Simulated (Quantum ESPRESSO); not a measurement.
# Pt(100), 5 layers against a metal electrode: a series in the charge of the slab, part 2 of 4

Wanted: a table for Pt(100), 5 layers against a metal electrode against the charge of the slab, and what can be fitted to it.

Quantum ESPRESSO 7.5; plane-wave DFT, PBE, GBRV ultrasoft pseudopotentials.

So far. Step 2 (Variable-cell relaxation of the reference):  The last row is no step: it is a fresh SCF in the final cell with a new plane-wave basis, -1 meV from the row before.

## (3) Relaxing the ions of the reference

What the set-up leaves free in this member is relaxed.

System of this step: Pt(100), 5 layers. The cell holds 5 atoms: 5 Pt. Cell: a = 2.804 Å, b = 2.804 Å, c = 23.106 Å, α = 90.0°, β = 90.0°, γ = 90.0°. It derives from Pt. Vacuum lies along c.

ref.relax.in

```
&control
  prefix = 'ref.relax'
  outdir = './out'
  pseudo_dir = './pseudo'
  nstep = 40
  forc_conv_thr = 0.001
  calculation = 'relax'
/
&system
  ibrav = 0
  nat = 5
  ntyp = 1
  ecutwfc = 40
  ecutrho = 200
  occupations = 'smearing'
  smearing = 'mv'
  degauss = 0.02
/
&electrons
  conv_thr = 1e-08
  mixing_beta = 0.4
  electron_maxstep = 120
  mixing_mode = 'local-TF'
/
&ions
/
ATOMIC_SPECIES
  Pt  195.0840  pt_pbe_v1.4.uspp.F.UPF
CELL_PARAMETERS angstrom
  2.80418573934859 0.00000000000000 0.00000000000000
  0.00000000000000 2.80418573934859 0.00000000000000
  0.00000000000000 0.00000000000000 23.10637443657143
ATOMIC_POSITIONS crystal
  Pt  0.000000000000 0.000000000000 0.328371278459
  Pt  0.500000000000 0.500000000000 0.414185639229
  Pt  0.000000000000 0.000000000000 0.500000000000 0 0 0
  Pt  0.500000000000 0.500000000000 0.585814360771
  Pt  0.000000000000 0.000000000000 0.671628721541
K_POINTS automatic
  12 12 1 0 0 0
```

Command:

```
> OMP_NUM_THREADS=1 mpirun -n 4 pw.x -nk 4 -in ref.relax.in > ref.relax.out
```

The program printed:

```text
[banner, memory and clock lines left out]
Program PWSCF v.7.5 starts

          URL

     Message from routine setup:
     using ibrav=0 with symmetry is DISCOURAGED, use correct ibrav instead

     G-vector sticks info

     bravais-lattice index     =            0
     lattice parameter (alat)  =       5.2991  a.u.
     unit-cell volume          =    1226.1454 (a.u.)^3
     number of atoms/cell      =            5
     number of atomic types    =            1
     number of electrons       =        80.00
     number of Kohn-Sham states=           48
     kinetic-energy cutoff     =      40.0000  Ry
     charge density cutoff     =     200.0000  Ry
     scf convergence threshold =      1.0E-08
     mixing beta               =       0.4000
     number of iterations used =            8  local-TF  mixing
     energy convergence thresh.=      1.0E-04
     force convergence thresh. =      1.0E-03
     Exchange-correlation=  SLA  PW   PBX  PBC
                           (   1   4   3   4   0   0   0)
     nstep                     =           40

     celldm(1)=   5.299143  celldm(2)=   0.000000  celldm(3)=   0.000000
     celldm(4)=   0.000000  celldm(5)=   0.000000  celldm(6)=   0.000000

     crystal axes: (cart. coord. in units of alat)
               a(1) = (   1.000000   0.000000   0.000000 )
               a(2) = (   0.000000   1.000000   0.000000 )
               a(3) = (   0.000000   0.000000   8.239959 )

     reciprocal axes: (cart. coord. in units 2 pi/alat)
               b(1) = (  1.000000  0.000000  0.000000 )
               b(2) = (  0.000000  1.000000  0.000000 )
               b(3) = (  0.000000  0.000000  0.121360 )

     PseudoPot. # 1 for Pt read from file:
     ./pseudo/pt_pbe_v1.4.uspp.F.UPF
     Pseudo is Ultrasoft + core correction, Zval = 16.0
     Generated by new atomic code, or converted to UPF format
     Using radial grid of  985 points,  6 beta functions with:
                l(1) =   0
                l(2) =   0
                l(3) =   1
                l(4) =   1
                l(5) =   2
                l(6) =   2
     Q(r) pseudized with  8 coefficients,  rinner =    1.300   1.300   1.300
                                                       1.300   1.300

     atomic species   valence    mass     pseudopotential
     Pt               16.00   195.08400     Pt( 1.00)

     16 Sym. Ops., with inversion, found

   Cartesian axes

     site n.     atom                  positions (alat units)
         1        Pt     tau(   1) = (   0.0000000   0.0000000   2.7057657  )
         2        Pt     tau(   2) = (   0.5000000   0.5000000   3.4128725  )
         3        Pt     tau(   3) = (   0.0000000   0.0000000   4.1199793  )
         4        Pt     tau(   4) = (   0.5000000   0.5000000   4.8270861  )
         5        Pt     tau(   5) = (   0.0000000   0.0000000   5.5341929  )

     number of k points=    28  Marzari-Vanderbilt smearing, width (Ry)=  0.0200
                       cart. coord. in units 2pi/alat
        k(    1) = (   0.0000000   0.0000000   0.0000000), wk =   0.0138889
        k(    2) = (   0.0000000   0.0833333   0.0000000), wk =   0.0555556
        k(    3) = (   0.0000000   0.1666667   0.0000000), wk =   0.0555556
        k(    4) = (   0.0000000   0.2500000   0.0000000), wk =   0.0555556
        k(    5) = (   0.0000000   0.3333333   0.0000000), wk =   0.0555556
        k(    6) = (   0.0000000   0.4166667   0.0000000), wk =   0.0555556
        k(    7) = (   0.0000000  -0.5000000   0.0000000), wk =   0.0277778
        k(    8) = (   0.0833333   0.0833333   0.0000000), wk =   0.0555556
        k(    9) = (   0.0833333   0.1666667   0.0000000), wk =   0.1111111
        k(   10) = (   0.0833333   0.2500000   0.0000000), wk =   0.1111111
        k(   11) = (   0.0833333   0.3333333   0.0000000), wk =   0.1111111
        k(   12) = (   0.0833333   0.4166667   0.0000000), wk =   0.1111111
        k(   13) = (   0.0833333  -0.5000000   0.0000000), wk =   0.0555556
        k(   14) = (   0.1666667   0.1666667   0.0000000), wk =   0.0555556
        k(   15) = (   0.1666667   0.2500000   0.0000000), wk =   0.1111111
        k(   16) = (   0.1666667   0.3333333   0.0000000), wk =   0.1111111
        k(   17) = (   0.1666667   0.4166667   0.0000000), wk =   0.1111111
        k(   18) = (   0.1666667  -0.5000000   0.0000000), wk =   0.0555556
        k(   19) = (   0.2500000   0.2500000   0.0000000), wk =   0.0555556
        k(   20) = (   0.2500000   0.3333333   0.0000000), wk =   0.1111111
        k(   21) = (   0.2500000   0.4166667   0.0000000), wk =   0.1111111
        k(   22) = (   0.2500000  -0.5000000   0.0000000), wk =   0.0555556
        k(   23) = (   0.3333333   0.3333333   0.0000000), wk =   0.0555556
        k(   24) = (   0.3333333   0.4166667   0.0000000), wk =   0.1111111
        k(   25) = (   0.3333333  -0.5000000   0.0000000), wk =   0.0555556
        k(   26) = (   0.4166667   0.4166667   0.0000000), wk =   0.0555556
        k(   27) = (   0.4166667  -0.5000000   0.0000000), wk =   0.0555556
        k(   28) = (  -0.5000000  -0.5000000   0.0000000), wk =   0.0138889

     Dense  grid:    58425 G-vectors     FFT dimensions: (  24,  24, 200)

     Smooth grid:    41899 G-vectors     FFT dimensions: (  24,  24, 180)

     Initial potential from superposition of free atoms

     starting charge      77.4999, renormalised to      80.0000

     negative rho (up, down):  9.724E-01 0.000E+00
     Starting wfcs are   60 randomized atomic wfcs

     per-process dynamical memory:    66.4 Mb

     Self-consistent Calculation

     iteration #  1     ecut=    40.00 Ry     beta= 0.40
     Davidson diagonalization with overlap
     ethr =  1.00E-02,  avg # of iterations =  5.6

     negative rho (up, down):  9.199E-01 0.000E+00

     total energy              =   -1053.52547682 Ry
     estimated scf accuracy    <      12.77512945 Ry

     iteration #  2     ecut=    40.00 Ry     beta= 0.40
     Davidson diagonalization with overlap
     ethr =  1.00E-02,  avg # of iterations =  1.0

     negative rho (up, down):  8.988E-01 0.000E+00

     total energy              =   -1053.22863145 Ry
     estimated scf accuracy    <       1.96311791 Ry

     iteration #  3     ecut=    40.00 Ry     beta= 0.40
     Davidson diagonalization with overlap
     ethr =  2.45E-03,  avg # of iterations =  2.4

     negative rho (up, down):  9.044E-01 0.000E+00

     total energy              =   -1053.31053065 Ry
     estimated scf accuracy    <       0.19460883 Ry

     iteration #  4     ecut=    40.00 Ry     beta= 0.40
     Davidson diagonalization with overlap
[...]
ATOMIC_POSITIONS (crystal)
Pt               0.0000000000        0.0000000000        0.3299771549
Pt               0.5000000000        0.5000000000        0.4138023733
Pt               0.0000000000        0.0000000000        0.5000000000    0   0   0
Pt               0.5000000000        0.5000000000        0.5861976267
Pt               0.0000000000        0.0000000000        0.6700228451

     XML data file
     NEW-OLD atomic charge density approx. for the potential

     negative rho (up, down):  9.128E-01 0.000E+00

     per-process dynamical memory:    81.7 Mb

     Self-consistent Calculation

     iteration #  1     ecut=    40.00 Ry     beta= 0.40
     Davidson diagonalization with overlap
     ethr =  1.00E-06,  avg # of iterations =  6.0

     negative rho (up, down):  9.129E-01 0.000E+00

     total energy              =   -1053.33987894 Ry
     estimated scf accuracy    <       0.00690249 Ry

     iteration #  2     ecut=    40.00 Ry     beta= 0.40
     Davidson diagonalization with overlap
     ethr =  8.63E-06,  avg # of iterations =  1.0

     negative rho (up, down):  9.128E-01 0.000E+00

     total energy              =   -1053.34005959 Ry
     estimated scf accuracy    <       0.00015099 Ry

     iteration #  3     ecut=    40.00 Ry     beta= 0.40
     Davidson diagonalization with overlap
     ethr =  1.89E-07,  avg # of iterations =  1.0

     negative rho (up, down):  9.127E-01 0.000E+00

     total energy              =   -1053.34005759 Ry
     estimated scf accuracy    <       0.00014870 Ry

     iteration #  4     ecut=    40.00 Ry     beta= 0.40
     Davidson diagonalization with overlap
     ethr =  1.86E-07,  avg # of iterations =  1.0

     negative rho (up, down):  9.127E-01 0.000E+00

     total energy              =   -1053.34005728 Ry
     estimated scf accuracy    <       0.00003179 Ry

     iteration #  5     ecut=    40.00 Ry     beta= 0.40
     Davidson diagonalization with overlap
     ethr =  3.97E-08,  avg # of iterations =  1.0

     negative rho (up, down):  9.126E-01 0.000E+00

     total energy              =   -1053.34005759 Ry
     estimated scf accuracy    <       0.00000286 Ry

     iteration #  6     ecut=    40.00 Ry     beta= 0.40
     Davidson diagonalization with overlap
     ethr =  3.57E-09,  avg # of iterations =  2.0

     negative rho (up, down):  9.127E-01 0.000E+00

     total energy              =   -1053.34005749 Ry
     estimated scf accuracy    <       0.00000120 Ry

     iteration #  7     ecut=    40.00 Ry     beta= 0.40
     Davidson diagonalization with overlap
     ethr =  1.49E-09,  avg # of iterations =  2.0

     negative rho (up, down):  9.128E-01 0.000E+00

     total energy              =   -1053.34005744 Ry
     estimated scf accuracy    <       0.00000079 Ry

     iteration #  8     ecut=    40.00 Ry     beta= 0.40
     Davidson diagonalization with overlap
     ethr =  9.84E-10,  avg # of iterations =  1.9

     negative rho (up, down):  9.128E-01 0.000E+00

     total energy              =   -1053.34005744 Ry
     estimated scf accuracy    <       0.00000009 Ry

     iteration #  9     ecut=    40.00 Ry     beta= 0.40
     Davidson diagonalization with overlap
     ethr =  1.09E-10,  avg # of iterations =  2.0

     negative rho (up, down):  9.129E-01 0.000E+00

     total energy              =   -1053.34005744 Ry
     estimated scf accuracy    <       0.00000003 Ry

     iteration # 10     ecut=    40.00 Ry     beta= 0.40
     Davidson diagonalization with overlap
     ethr =  3.92E-11,  avg # of iterations =  1.0

     negative rho (up, down):  9.129E-01 0.000E+00

     total energy              =   -1053.34005744 Ry
     estimated scf accuracy    <          1.4E-09 Ry

     iteration # 11     ecut=    40.00 Ry     beta= 0.40
     Davidson diagonalization with overlap
     ethr =  1.80E-12,  avg # of iterations =  2.3

     negative rho (up, down):  9.129E-01 0.000E+00

     total energy              =   -1053.34005744 Ry
     estimated scf accuracy    <          2.1E-10 Ry

     iteration # 12     ecut=    40.00 Ry     beta= 0.40
     Davidson diagonalization with overlap
     ethr =  2.57E-13,  avg # of iterations =  2.0

     negative rho (up, down):  9.129E-01 0.000E+00

     End of self-consistent calculation

          k = 0.0000 0.0000 0.0000 (  5247 PWs)   bands (ev):

   -46.9051 -46.7671 -46.6910 -46.6910 -46.6352 -46.6026 -46.6026 -46.5697
   -46.5697 -46.0051 -46.0051 -46.0051 -46.0051 -45.9123 -45.9118  -3.4336
    -2.1915  -0.8077  -0.2847  -0.1316  -0.0180   0.4197   1.2089   2.0268
     2.3520   2.6122   2.6122   3.3512   3.3512   3.4769   3.9324   4.4064
     4.4537   4.4537   4.5381   4.5388   4.9263   5.4261   5.6403   5.6403
     5.9952   6.0926   6.2797   6.2797   6.7914   8.0169  11.0014  11.5912

          k = 0.0000 0.0833 0.0000 (  5271 PWs)   bands (ev):

   -46.9006 -46.7762 -46.6948 -46.6882 -46.6522 -46.6027 -46.6011 -46.5857
   -46.5700 -46.0194 -46.0193 -46.0042 -46.0042 -45.9109 -45.9106  -3.2596
    -2.0388  -0.6752  -0.1614  -0.0170   0.1123   0.5230   1.2772   2.0448
     2.4370   2.5973   2.6523   2.9950   3.3130   3.5647   3.8243   4.2147
     4.2352   4.4039   4.4874   5.0303   5.0604   5.1004   5.2220   5.8387
     5.8514   5.8679   6.0026   6.3203   7.3824   8.7530  11.1346  11.7442

          k = 0.0000 0.1667 0.0000 (  5281 PWs)   bands (ev):

   -46.8891 -46.8053 -46.7025 -46.6921 -46.6802 -46.6273 -46.6086 -46.5973
   -46.5709 -46.0580 -46.0578 -46.0017 -46.0016 -45.9075 -45.9074  -2.7653
    -1.6389  -0.4029   0.0902   0.3164   0.3781   0.9570   1.5834   2.0601
     2.6430   2.6549   2.6910   2.7560   2.9787   3.1890   3.8516   3.8883
     4.1973   4.2871   4.4503   4.7295   4.7338   5.0002   5.0088   5.6312
     5.7285   6.1068   6.2641   6.2804   8.3586  10.0338  11.5297  12.2111

          k = 0.0000 0.2500 0.0000 (  5267 PWs)   bands (ev):

   -46.8778 -46.8499 -46.7366 -46.7230 -46.6687 -46.6685 -46.6221 -46.5920
   -46.5729 -46.1098 -46.1095 -45.9982 -45.9982 -45.9034 -45.9033  -2.0405
    -1.1748  -0.2477   0.3371   0.4321   0.9944   1.6399   2.0441   2.2684
     2.5363   2.6114   2.8471   2.9277   2.9364   2.9881   3.5139   3.5737
     3.7783   3.8948   4.5038   4.7643   4.7881   4.7956   5.2911   5.3912
     5.8007   6.1060   6.1711   7.0356   9.3604  11.3338  12.1140  12.5157

          k = 0.0000 0.3333 0.0000 (  5237 PWs)   bands (ev):

   -46.8963 -46.8820 -46.7707 -46.7600 -46.6809 -46.6557 -46.6411 -46.5866
   -46.5760 -46.1603 -46.1602 -45.9947 -45.9947 -45.8996 -45.8996  -1.2651
    -0.8718  -0.2608   0.4310   0.6158   1.5405   1.9772   2.1236   2.4762
     2.7706   2.7726   2.7798   2.8234   3.0262   3.1277   3.3803   3.5028
     3.9365   4.0021   4.2534   4.5863   5.2590   5.3808   5.4815   5.7074
     5.8109   5.9300   6.1233   7.8134  10.2599  10.7867  11.8777  12.7505

          k = 0.0000 0.4167 0.0000 (  5218 PWs)   bands (ev):

   -46.9305 -46.9011 -46.8123 -46.7553 -46.6828 -46.6609 -46.6450 -46.5826
   -46.5796 -46.1967 -46.1963 -45.9922 -45.9921 -45.8971 -45.8970  -0.7878
    -0.7656  -0.1828   0.3435   0.8787   1.8423   2.0179   2.2007   2.3498
     2.6086   2.6135   2.7342   2.8509   3.2338   3.2683   3.3543   3.4486
     4.0373   4.6275   4.6333   5.2285   5.4969   5.5334   5.9878   6.0059
     6.0541   6.1350   6.5557   8.3277   9.1730  10.4231  10.6426  12.7691

          k = 0.0000-0.5000 0.0000 (  5222 PWs)   bands (ev):

   -46.9429 -46.9109 -46.8280 -46.7481 -46.6831 -46.6709 -46.6407 -46.5813
   -46.5812 -46.2100 -46.2093 -45.9912 -45.9912 -45.8963 -45.8961  -0.7479
    -0.7163  -0.0478   0.2955   0.9982   1.9739   2.0854   2.1038   2.3699
     2.5462   2.5494   2.5507   2.8740   3.1388   3.3380   3.3470   3.7045
     3.9554   4.7351   4.9285   5.3078   5.6790   5.7833   5.8552   6.0352
     6.4234   7.3018   7.5946   7.7629   7.7912  10.1597  10.2369  12.6493

          k = 0.0833 0.0833 0.0000 (  5279 PWs)   bands (ev):

   -46.8961 -46.7815 -46.7060 -46.6815 -46.6610 -46.6162 -46.5945 -46.5904
   -46.5816 -46.0187 -46.0186 -46.0182 -46.0182 -45.9097 -45.9094  -3.086
[key lines of the parts left out:]
the Fermi energy is     5.9795 ev
convergence has been achieved in  12 iterations
```

Wall time 6.4 min (4 MPI ranks of Arm Neoverse V1, shared host); peak memory 0.58 GiB; 26 min of CPU time.

Relaxation path:

| step | energy less that of the first step (eV) | largest force (eV/Å) |
| --- | --- | --- |
| 1 | 0.0000 | 0.2946 |
| 2 | -0.0045 | 0.2344 |
| 3 | -0.0078 | 0.1738 |
| 4 | -0.0104 | 0.0891 |
| 5 | -0.0113 | 0.1068 |
| 6 | -0.0121 | 0.1195 |
| 7 | -0.0130 | 0.1088 |
| 8 | -0.0143 | 0.0566 |
| 9 | -0.0145 | 0.0128 |

The atoms that moved most (Å):

| atom | dx | dy | dz | length |
| --- | --- | --- | --- | --- |
| Pt1 | 0.000 | 0.000 | 0.057 | 0.057 |
| Pt5 | 0.000 | 0.000 | -0.057 | 0.057 |
| Pt4 | 0.000 | 0.000 | -0.011 | 0.011 |
| Pt2 | 0.000 | 0.000 | 0.011 | 0.011 |

The relaxed structure:

```xyz
5
Lattice="2.8042 0.0000 0.0000 0.0000 2.8042 0.0000 0.0000 0.0000 23.1064" Properties=species:S:1:pos:R:3
Pt    0.0000    0.0000    7.6448
Pt    1.4021    1.4021    9.5811
Pt    0.0000    0.0000   11.5532
Pt    1.4021    1.4021   13.5252
Pt    0.0000    0.0000   15.4615
```

The relaxation lowers the energy by 3 meV an atom. On the free atoms the largest force ends at 0.013 eV/Å.

This step gave:

```
free energy  : -14331.4240 eV
Fermi energy : 5.987 eV
```

[end of part 2 of 4]

[Logs are printed without paths, hosts, clocks, repeated set-up lines and the standing remarks that a program may print on its own settings, such as how far it seeks lower states.]

[Hosts, paths, dates, database ids (printed as entryN), source tags and the programs' standing remarks are cut or masked in the printed files.]

[Maps of the electrostatic potential energy from the unnamed code leave out the sawtooth potential of an applied field or a dipole correction, so their vacuum need not be flat; planar profiles and work functions include it.]
